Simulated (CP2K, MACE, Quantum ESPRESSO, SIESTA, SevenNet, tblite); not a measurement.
# Graphene/h-BP/graphene sandwich (62 atoms): one interaction energy, many methods

How much energy holds the two parts of graphene/h-BP/graphene sandwich (62 atoms) together at one geometry, and how far do cheaper bases, tight binding and learned potentials lie from plane waves?

The results are calculated values.

### 1. The cell

The cell holds 62 atoms (48 C, 7 B and 7 P), with edges of 8.51, 8.51 and 20.91 Å. Recipe: 12 cells of graphene (a = 2.46 Å, strained -0.17 %) and 7 cells of h-BP (a = 3.21 Å, +0.17 %) on one hexagonal cell, twist 10.89 deg; facing planes 3.49, 3.42 Å apart; 14 Å of vacuum; displaced by a Gaussian of 0.01 Å. Regions: layer 1, 24 atoms; layer 2, 14 atoms; layer 3, 24 atoms.

### 2. The reference input

Quantum ESPRESSO 7.5: Kohn-Sham DFT, PBE+D3(BJ), SSSP efficiency 1.3.0 pseudopotentials, plane waves. Its input, pw.in, for the unchanged cell:

```
&control
  calculation = 'scf'
  pseudo_dir = './pseudo'
  outdir = './tmp'
  disk_io = 'none'
  tprnfor = .true.
/
&system
  ibrav = 0
  nat = 62
  ntyp = 3
  ecutwfc = 45
  ecutrho = 360
  nosym = .true.
  occupations = 'smearing'
  smearing = 'fd'
  degauss = 0.003675
  vdw_corr = 'dft-d3'
  dftd3_version = 4
  dftd3_threebody = .false.
/
&electrons
  conv_thr = 3.1e-07
  electron_maxstep = 100
  mixing_beta = 0.2
  mixing_mode = 'local-TF'
  diagonalization = 'david'
/
ATOMIC_SPECIES
C 12.011 C.upf
B 10.810 B.upf
P 30.974 P.upf
CELL_PARAMETERS angstrom
8.50730 0.00000 0.00000
-4.25365 7.36754 0.00000
0.00000 0.00000 20.91000
ATOMIC_POSITIONS crystal
C 0.16529 0.66862 0.33506
C 0.16595 0.49992 0.33434
C 0.33278 0.99874 0.33467
C 0.33128 0.83293 0.33507
[... 56 atom lines left out ...]
C 0.53181 0.27460 0.66569
C 0.53572 0.10935 0.66552
K_POINTS gamma
```

```console
$ OMP_NUM_THREADS=1 mpirun -np 2 pw.x -in pw.in > output.txt
```

Elapsed: 4.3 min, on 2 MPI ranks of Arm Neoverse V1, shared host; peak memory 2.2 GiB.

It converged with an r.m.s. force component of 0.50 eV/Å.

### 3. Levels of theory

Every level solves the same cells as single points, and levels with atom-centred bases add cells with ghost atoms. CPU time is summed over a level's finished runs, on a host shared with the other runs, so it is rough; the force column is the median over cells of the r.m.s. difference of force components from the reference.

| level | basis or training data | k-points | runs finished | CPU time | peak memory (GiB) | force difference (meV/Å) |
| --- | --- | --- | --- | --- | --- | --- |
| QE, PBE+D3(BJ) | plane waves, SSSP efficiency, 45/360 Ry | Γ | 7 of 7 | 51 min | 2.2 | reference |
| CP2K double zeta, PBE+D3(BJ) | DZVP-MOLOPT-SR, GTH-PBE potentials, 450 Ry | Γ | 9 of 9 | - | - | 12 |
| tblite GFN1-xTB | tight binding with its own dispersion term | Γ | 7 of 7 | - | - | 110 |
| MACE MPA-0 medium | trained on PBE(+U) plane-wave data | - | 7 of 7 | - | - | 376 |
| SevenNet l3i5 | trained on PBE(+U) plane-wave data | - | 7 of 7 | - | - | 394 |

The reference's own r.m.s. force component runs from 452 to 588 meV/Å over these cells.

### 4. Interaction energy

Whole cell less its two parts, each frozen at its place in the whole and solved in the same cell at the same level, so that each level's energy zero cancels. The face is 62.68 Å²; the nearest atoms of the two parts stand 3.42 Å apart. Counterpoise: each part solved again with the other's basis functions left in place, without its atoms.

| level | interaction (eV) | per area (meV/Å²) | with counterpoise (meV/Å²) | pairwise dispersion term (meV/Å²) | the rest (meV/Å²) | net force on the upper part, outwards (eV/Å) |
| --- | --- | --- | --- | --- | --- | --- |
| QE, PBE+D3(BJ) | -1.073 | -17.1 | - | -25.1 | 8.0 | 0.64 |
| CP2K double zeta, PBE+D3(BJ) | -1.251 | -20.0 | -17.9 | -25.2 | 5.3 | 0.49 |
| tblite GFN1-xTB | -1.075 | -17.2 | - | - | - | 0.29 |
| MACE MPA-0 medium | -0.574 | -9.2 | - | - | - | 2.33 |
| SevenNet l3i5 | 0.730 | 11.7 | - | - | - | 1.35 |

The rest is the uncorrected interaction less the dispersion term. Worked for the reference: -13991.4458 eV for the whole, less -7971.1819 and -6019.1908 eV for the parts, leaves -1.0731 eV; over 62.68 Å² that is -17.1 meV/Å², or -0.27 J/m².

### 5. Moving the upper part

The upper part is moved rigidly along the normal; energies are in meV/Å², less that of the unmoved cell at the same level, with no counterpoise.

| level | -0.3 Å | +0.4 Å | +1.2 Å | +3 Å |
| --- | --- | --- | --- | --- |
| QE, PBE+D3(BJ) | 8.61 | -0.01 | 6.73 | 14.02 |
| CP2K double zeta, PBE+D3(BJ) | 7.92 | 1.38 | 9.59 | 16.90 |
| tblite GFN1-xTB | 5.30 | 1.14 | 7.70 | 15.32 |
| MACE MPA-0 medium | 16.85 | -9.00 | -8.44 | 9.15 |
| SevenNet l3i5 | 10.12 | -5.61 | -11.11 | -11.65 |

### 6. Outcome

With plane waves (PBE+D3(BJ)) the parts bind by 17.1 meV/Å² at this geometry: the dispersion term gives -25.1 and the rest 8.0 meV/Å². The reference's net force on the upper part is 0.64 eV/Å away from the lower one, so its minimum lies at another spacing. CP2K double zeta, PBE+D3(BJ) gives -20.0 meV/Å²; counterpoise takes 2.1 off the binding and leaves -17.9, closer to the reference.

CP2K double zeta, PBE+D3(BJ) shares the reference's dispersion term within 1 meV/Å², so agreement with it tests only the rest. The learned potentials give -9.2 (MACE MPA-0 medium) and 11.7 (SevenNet l3i5) meV/Å². They carry no dispersion term, so the fair yardstick is the reference without it, 8.0 meV/Å². MACE MPA-0 medium lies over 10 meV/Å² from it. tblite GFN1-xTB gives -17.2 meV/Å², 1.0 times the reference. In the reference +0.4 Å and the unmoved cell tie within 0.01 meV/Å², so its minimum lies between or near them.

Caveats: The parts are frozen, so their deformation isn't counted. Without counterpoise, atom-centred bases tend to overbind, since each part borrows the other's functions; counterpoise can overcorrect a small basis. The parts also feel their periodic images across the vacuum, and no dipole correction is made. No level relaxed the geometry, so these aren't equilibrium binding energies. The reference samples only Γ, in a cell whose shortest periodic width is 7 Å. The reference isn't exact: its cutoffs and mesh weren't converged further here. The learned potentials mimic data converged in k, so the sampling error of the reference's coarse mesh counts against them here, while programs on the same mesh share it. Where levels are smeared, the DFT runs use Fermi–Dirac occupations at 580 K (0.05 eV), and energies are free energies.

[Logs are printed without paths, hosts, clocks, repeated set-up lines and the standing remarks that a program may print on its own settings, such as how far it seeks lower states.]

[Hosts, paths, dates, database ids (printed as entryN), source tags and the programs' standing remarks are cut or masked in the printed files.]
